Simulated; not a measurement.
**What other settings do to the phonons of AsAu3 (model cell, started as anti-ReO3 type)**

Wanted: the effect of changed and faulty phonon settings on AsAu3 (model cell, started as anti-ReO3 type).

Method: DFT PBEsol, scalar-relativistic, plane waves, PAW.

The structure was built from a prototype and need not be the compound's stable phase.

## 1. Starting point

Symmetry: Pm-3m, No. 221, cubic system. The conventional cell has a = 4.854 Å, b = 4.854 Å, c = 4.854 Å, α = 90.00°, β = 90.00°, γ = 90.00°. As has 6 Au at 2.43 Å nearest. Nearest to Au lie 2 As at 2.43 Å. Farther neighbours are not listed.

## 2. Linear response at the zone centre

The cell comes from relaxations at this level that are not shown. The zone centre comes first: it holds the modes that light can see, as far as symmetry allows. The response to a homogeneous field gives the Born charges and the dielectric tensor.

input.yaml

```yaml
crystal:
  lattice:
    - [4.8540767868, 0.0, 0.0]
    - [0.0, 4.8540767868, 0.0]
    - [0.0, 0.0, 4.8540767868]
  atoms:
    - { symbol: As, position: [0.0, 0.0, 0.0] }
    - { symbol: Au, position: [0.5, 0.0, 0.0] }
    - { symbol: Au, position: [0.0, 0.5, 0.0] }
    - { symbol: Au, position: [0.0, 0.0, 0.5] }
kpoints:
  mp_grid: { grid: [6, 6, 6] }
hamiltonian:
  xc: pbesol
scf:
  occupations: { method: fixed }
output:
  eigenvalues: true
phonons:
  method: dfpt
  dielectric: true
  rigid_motions: translations
```

Launch:

```bash
$ dft run input.yaml --threads 4 --pin off --max-ram 7168MiB --backend cpu --events-out ev --progress --plain --runs-dir out
```

Numbers of over 12 decimals in the logs are rounded to 6 here.

Output:

```text
Engine: dft, aarch64-unknown-linux-gnu
Pseudopotentials: kind: paw
Pseudopotential: As, paw, valence charge 15, recommended cutoff 420 eV (normal), As.paw
Pseudopotential: Au, paw, valence charge 19, recommended cutoff 420 eV (normal), Au.paw
Functional definition: PBEsol
  exchange = pbesol_x
  correlation = pbesol_c
Crystal: 4 atoms, lattice volume = 114.372 Å³
Basis set: ecut = 420 eV, 2205 PW (Γ), exchange–correlation on 72×72×72 points (8 copies of the dense FFT grid, shifted against one another)
Bands: 44, of which v1, the nominal top of the filled ones, is band 36 counted from 1 (35 counted from 0)
Symmetry: 48 space group operations
k-points: 80 of 216 (irreducible under 2 space group operations, time reversal used)
Non-local potential: As, projectors of the file, l = 0: 2, l = 1: 2, l = 2: 3, l = 3: 1
Non-local potential: Au, projectors of the file, l = 0: 3, l = 1: 2, l = 2: 2, l = 3: 1
PAW form: soft (Blöchl's): semilocal exchange-correlation on the pseudo side does not see the compensation charge
PAW frozen core: As, regenerated for the run's functional, and the local potential with it (the file was generated under x = pbe(κ = 0.804, μ = 0.219515), c = pbe(β = 0.066725))
PAW frozen core: Au, regenerated for the run's functional, and the local potential with it (the file was generated under x = pbe(κ = 0.804, μ = 0.219515), c = pbe(β = 0.066725))
PAW one-centre angular grid: As, 590 points (default); XC on 64 Gauss nodes
PAW one-centre angular grid: Au, 590 points (default); XC on 64 Gauss nodes
Initial density: superposition of atomic densities (neutral atoms: chi_scale 0, normalization atom), corrected by the library's trained network
Initial wavefunctions: pseudopotential atomic-orbital guess
Functional: x = pbesol(κ = 0.804, μ = 0.123457), c = pbesol(β = 0.046)
SCF iter   1: F=—  HF=-43832.262822 eV  |F-HF|=—  |Δ(HF+E_count)|=         —  Δρ=4.32e-3  dr2=2.72e-2  ethr=1.77e-3  ⟨swp⟩=5.0  Hψ=11643  notcnv=0  defer=474
preconditioner: auto → Resta (q_TF=auto, 2.526 Å⁻¹)  ε∞=6.8  [insulator: Δε(μ)=0.318 eV  Ē_g=8.921 eV  n_scr=26 (ndim 8)  ℏωp=21.4 eV  f_vac=0.238  ε∞_Penn≈6.8]
SCF iter   2: F=—  HF=-43832.257254 eV  |F-HF|=—  |Δ(HF+E_count)|=   5.57e-3  Δρ=1.77e-3  dr2=4.08e-3  ethr=3.78e-5  ⟨swp⟩=2.0  Hψ=5777  notcnv=0  defer=476
SCF iter   3: F=—  HF=-43832.256638 eV  |F-HF|=—  |Δ(HF+E_count)|=   6.16e-4  Δρ=6.20e-4  dr2=6.97e-4  ethr=5.67e-6  ⟨swp⟩=2.0  Hψ=4792  notcnv=0  defer=476
SCF iter   4: F=—  HF=-43832.257113 eV  |F-HF|=—  |Δ(HF+E_count)|=   4.74e-4  Δρ=1.97e-4  dr2=1.34e-4  ethr=9.68e-7  ⟨swp⟩=2.0  Hψ=4400  notcnv=0  defer=476
SCF iter   5: F=—  HF=-43832.257447 eV  |F-HF|=—  |Δ(HF+E_count)|=   3.34e-4  Δρ=7.13e-5  dr2=1.26e-5  ethr=1.87e-7  ⟨swp⟩=2.0  Hψ=5274  notcnv=0  defer=420
SCF iter   6: F=—  HF=-43832.257504 eV  |F-HF|=—  |Δ(HF+E_count)|=   5.69e-5  Δρ=3.86e-5  dr2=2.34e-6  ethr=1.76e-8  ⟨swp⟩=2.2  Hψ=5288  notcnv=0  defer=326
SCF iter   7: F=—  HF=-43832.257513 eV  |F-HF|=—  |Δ(HF+E_count)|=   9.21e-6  Δρ=1.28e-5  dr2=1.69e-7  ethr=3.26e-9  ⟨swp⟩=2.0  Hψ=5219  notcnv=0  defer=242
SCF iter   8: F=—  HF=-43832.257514 eV  |F-HF|=—  |Δ(HF+E_count)|=   1.51e-6  Δρ=3.17e-6  dr2=1.32e-8  ethr=2.35e-10  ⟨swp⟩=3.0  Hψ=5170  notcnv=0  defer=278
SCF iter   9: F=—  HF=-43832.257515 eV  |F-HF|=—  |Δ(HF+E_count)|=   1.18e-7  Δρ=1.09e-6  dr2=1.68e-9  ethr=1.84e-11  ⟨swp⟩=3.0  Hψ=5228  notcnv=0  defer=280
SCF iter  10: F=—  HF=-43832.257515 eV  |F-HF|=—  |Δ(HF+E_count)|=   9.75e-9  Δρ=5.40e-7  dr2=4.08e-10  ethr=2.33e-12  ⟨swp⟩=3.6  Hψ=6334  notcnv=0  defer=286
SCF iter  11: F=-43832.257515 eV  HF=-43832.257515 eV  |F-HF|=0.00e0  |Δ(HF+E_count)|=  8.59e-10  Δρ=1.01e-7  dr2=1.52e-11  ethr=1.00e-12  ⟨swp⟩=13.8  Hψ=22340  notcnv=0
SCF 1 converged in 11 iterations: F = -43832.257515 eV  dr2 = 1.52e-11
  greatest PAW one-centre occupation: 1.001 electrons in one spin orbital (limit 2), on the Au atom at site 2 (counted from 0), in its partial waves of l = 0
NSCF: frozen V_eff on 42 k-points
DFPT response loops at Γ: preconditioner auto → none (the input reference at scf.mixing.eps_inf says where Resta's filter doesn't serve); β = 0.50; Broyden in place of MSR1
── the response to a field inside a basis, on 12×12×12 k-points: an SCF that follows is theirs, and a resumed run solves both again ──
Bands: 37, of which v1, the nominal top of the filled ones, is band 36 counted from 1 (35 counted from 0)
k-points: 56
Initial density: handed on by an earlier stage of this run
Initial wavefunctions: pseudopotential atomic-orbital guess (no wavefunctions were taken with the density)
Eigensolver: Dense (56 Hₖ)
SCF iter   1: F=—  HF=-43832.250409 eV  |F-HF|=—  |Δ(HF+E_count)|=         —  Δρ=7.36e-4  dr2=1.49e-3  ethr=1.00e-1
preconditioner: auto → Resta (q_TF=auto, 2.526 Å⁻¹)  ε∞=16.1  [insulator: Δε(μ)=0.374 eV  Ē_g=5.510 eV  n_scr=26 (ndim 8)  ℏωp=21.4 eV  f_vac=0.232  ε∞_Penn≈16.1]
SCF iter   2: F=—  HF=-43832.250085 eV  |F-HF|=—  |Δ(HF+E_count)|=   3.24e-4  Δρ=4.07e-4  dr2=5.19e-4  ethr=2.06e-6
SCF iter   3: F=—  HF=-43832.249914 eV  |F-HF|=—  |Δ(HF+E_count)|=   1.71e-4  Δρ=9.90e-5  dr2=3.38e-5  ethr=7.21e-7
SCF iter   4: F=—  HF=-43832.249897 eV  |F-HF|=—  |Δ(HF+E_count)|=   1.69e-5  Δρ=6.19e-5  dr2=8.21e-6  ethr=4.70e-8
SCF iter   5: F=—  HF=-43832.249896 eV  |F-HF|=—  |Δ(HF+E_count)|=   1.25e-6  Δρ=2.35e-5  dr2=1.14e-6  ethr=1.14e-8
SCF iter   6: F=—  HF=-43832.249897 eV  |F-HF|=—  |Δ(HF+E_count)|=   8.74e-7  Δρ=1.15e-5  dr2=3.91e-7  ethr=1.58e-9
SCF iter   7: F=-43832.249898 eV  HF=-43832.249898 eV  |F-HF|=3.29e-7  |Δ(HF+E_count)|=   7.42e-7  Δρ=4.17e-6  dr2=4.61e-8  ethr=5.43e-10
SCF 1 converged in 7 iterations: F = -43832.249898 eV  dr2 = 4.61e-8
  greatest PAW one-centre occupation: 1.001 electrons in one spin orbital (limit 2), on the Au atom at site 1 (counted from 0), in its partial waves of l = 0
DFPT response loops at Γ: mixed as the last ones told, above
WARN: field response: inside a basis, on 12×12×12 points, no mesh in reach settles it: take ε∞, Z* and everything formed from them with what they may err, as stated (eps_inf_uncertainty, zstar_uncertainty_e), and compare with field_mesh: kpoints on a denser kpoints.mp_grid
WARN: field response: ε∞ stands inside a basis, on 12×12×12 points; the force constants stand on the 6×6×6 k-mesh, whose period is 6.81 times the interband length at k = (0.0000, -0.5000, -0.5000), direct gap 0.326 eV, under 14: take them and everything formed from them as unconverged, and compare with a denser kpoints.mp_grid
SCF converged after 11 iterations
Free energy (F): -43832.257515 eV
Harris-Foulkes:  -43832.257515 eV  (|F-HF|=0.00e0)
Internal energy: -43832.257515 eV  (E = F + TS)
E sigma→0 (E₀):  -43832.257515 eV
Fermi energy:    8.981054 eV
--- Per-component energies (eV) ---
  E_band       = -1510.948450
  E_kinetic    = 1920.939216
  E_local      = -11674.011207  (includes V_loc(G=0)·N_el)
  E_nonlocal   = -432.097521
  E_hartree    = 5220.609258
  E_xc         = -754.950599
  E_vxc        = -898.283963  (∫ρ·V_xc dr)
  E_paw        = -30495.219373  (= ΣΔE_a)
  E_vpaw       = -868.717303  (= ΣTr[D̂ρ^β])
  E_aug_tail   = 0.004177  (compensation charges beyond the density's cutoff)
  E_ewald      = -7619.426332
  E_core_change = 1.894866  (= ΣΔE_core)
  E_smearing   = -0.000000  (= −TS)
  E_closure    = 0.000000  (closes the sum)
  Σ components = -43832.257515   (vs F -43832.257515, Δ=0.00e0)
--- Band table (eV; the first three rows and the last of 80) ---
  k-point 0: bands = [... 32 lower, 6.3009, 6.3009, 6.3009, 6.6009, 9.9051, 9.9051, 10.8293, 14.9488, ... 4 higher]
  k-point 1: bands = [... 32 lower, 6.3372, 6.5334, 6.9281, 6.9281, 9.8908, 10.1274, 11.6037, 14.5937, ... 4 higher]
  k-point 2: bands = [... 32 lower, 6.3012, 6.3462, 7.6071, 7.6071, 9.8614, 9.9376, 13.6691, 14.6067, ... 4 higher]
  k-point 79: bands = [... 32 lower, 6.4049, 8.0198, 8.0198, 8.0198, 10.2391, 10.2391, 10.2391, 15.5791, ... 4 higher]
--- Phonons (Γ-DFPT): 3 representative perturbations + reference, on 80 of 216 k-points (Σ response iterations 9) ---
  k mesh reduced under 2 symmetry operations, with k and −k counted as one. Each operation leaves every solved perturbation unchanged. A smaller set is not considered because the run solves the response to a homogeneous field
  ASR residual: 1.235e-4 → 0.000e0 eV/Å²; symmetrization residual: 2.004e-5 eV/Å²
  ASR residual per site (eV/Å²): 2.16e-5 1.24e-4 1.24e-4 1.24e-4
  Γ frequencies (cm⁻¹): -98.26 -98.26 -98.26 -56.73 -56.73 -56.73 0.00 0.00 0.00 234.29 234.29 234.29
  ε∞ (high-frequency dielectric tensor):
       17.454525     0.000000    -0.000000
        0.000000    17.454525     0.000000
       -0.000000     0.000000    17.454525
  softest optical mode at Γ: -98.26 cm⁻¹; the repairs (sum rule, projections) moved no ω² at Γ by more than (1.02 cm⁻¹)²
  Born effective charges Z* (e; rows j = field, columns β = displacement):
    site 0:
        -2.95827   -0.00000    0.00000
         0.00000   -2.95827    0.00000
        -0.00000    0.00000   -2.95827
    site 1:
         1.43801    0.00000    0.00000
         0.00000    0.76013    0.00000
         0.00000    0.00000    0.76013
    site 2:
         0.76013   -0.00000    0.00000
        -0.00000    1.43801   -0.00000
         0.00000    0.00000    0.76013
    site 3:
         0.76013    0.00000   -0.00000
        -0.00000    0.76013   -0.00000
         0.00000    0.00000    1.43801
  Z* charge neutrality: 1.426e-1 e pre-enforcement
  solved inside a basis spanned on kpoints, on 12×12×12 k-points transformed towards the longest dipole, which do not settle them: ε∞ is read to err by 2.0e0, Z* by 1.2e0 e (field_mesh: kpoints solves on kpoints); Z* is corrected for what the basis lacks
  optical modes at Γ without the LO–TO term, one row a degenerate level:
      ω (cm⁻¹)  modes    IR ((D/Å)²/amu)
        -98.26      3             2.2089
        -56.73      3             0.0000
        234.29      3             7.0083
  optical modes at Γ + LO–TO along q̂ = [1.0000, 0.0000, 0.0000]:
      ω (cm⁻¹)  modes    IR ((D/Å)²/amu)
        -98.26      2             1.4726
        -94.33      1             0.6816
        -56.73      3             0.0000
        234.29      2             4.6722
        239.62      1             2.3908
  optical modes at Γ + LO–TO along q̂ = [0.0000, 1.0000, 0.0000]:
      ω (cm⁻¹)  modes    IR ((D/Å)²/amu)
        -98.26      2             1.4726
        -94.33      1             0.6816
        -56.73      3             0.0000
        234.29      2             4.6722
        239.62      1             2.3908
  optical modes at Γ + LO–TO along q̂ = [0.0000, 0.0000, 1.0000]:
      ω (cm⁻¹)  modes    IR ((D/Å)²/amu)
        -98.26      2             1.4726
        -94.33      1             0.6816
        -56.73      3             0.0000
        234.29      2             4.6722
        239.62      1             2.3908
```

Wall time 94 s (4 threads of Arm Neoverse V1, shared host); peak memory 1.6 GiB.

This step gave:

```yaml
gap_on_the_k_mesh: 0.3261 eV
volume_per_atom: 28.59 Å³
sum_rule_residual_before_enforcement: 1.24e-4 eV/Å²
miss_of_the_charge_sum_rule: 0.1426 e
estimated_error_of_the_dielectric_tensor: 2.027
estimated_error_of_the_born_charges: 1.248 e
point_group: m-3m
highest_optical_mode_at_the_zone_centre_no_lo_to_term: 234.3 cm⁻¹
lowest_optical_zone_centre_mode: -98.26 cm⁻¹
mean_high_frequency_dielectric_constant: 17.45
largest_born_charge_third_of_the_trace: -2.958 e
top_of_the_zone_centre_spectrum_with_the_field: 239.6 cm⁻¹
```

Without the LO-TO term. Patterns of degenerate modes are one choice out of their space. Modes at Γ, with each element's share of the kinetic energy (negative means imaginary):

| mode | frequency (cm⁻¹) | symmetry | As % | Au % |
| --- | --- | --- | --- | --- |
| 1 | -98.3 | T1u | 30 | 70 |
| 2 | -98.3 | T1u | 30 | 70 |
| 3 | -98.3 | T1u | 30 | 70 |
| 4 | -56.7 | T2u | 0 | 100 |
| 5 | -56.7 | T2u | 0 | 100 |
| 6 | -56.7 | T2u | 0 | 100 |
| 7 | 0.0 | acoustic | 11 | 89 |
| 8 | 0.0 | acoustic | 11 | 89 |
| 9 | 0.0 | acoustic | 11 | 89 |
| 10 | 234.3 | T1u | 59 | 41 |
| 11 | 234.3 | T1u | 59 | 41 |
| 12 | 234.3 | T1u | 59 | 41 |

Displacements in mode 3 (-98.3 cm⁻¹), the largest set to 1:
```
As1  0.01  0.20  1.00
Au2  0.01 -0.10 -0.50
Au3  0.00  0.13 -0.50
Au4  0.00 -0.10  0.62
```

Displacements in mode 10 (234.3 cm⁻¹), the largest set to 1:
```
As1  0.00  0.03  1.00
Au2  0.00  0.00  0.06
Au3  0.00 -0.01  0.06
Au4  0.00  0.00 -0.51
```

Before it was imposed, the acoustic sum rule was missed by 1.2e-4 eV/Å² and the charge sum rule by 0.14 e. The charge miss is large and points to the mesh or the basis. The lowest optical mode is imaginary, 98.3i cm⁻¹, so the energy falls along it.

The log warns of the k mesh: “the force constants stand on the 6×6×6 k-mesh, whose period is 6.81 times the interband length at k = (0.0000, -0.5000, -0.5000), direct gap 0.326 eV, under 14: take them and everything formed from them as unconverged”.

(Part 1 of 2 ends here.)

[Logs are printed without paths, hosts, clocks, repeated set-up lines and the standing remarks that a program may print on its own settings, such as how far it seeks lower states.]

[Hosts, paths, dates, database ids (printed as entryN), source tags and the programs' standing remarks are cut or masked in the printed files.]
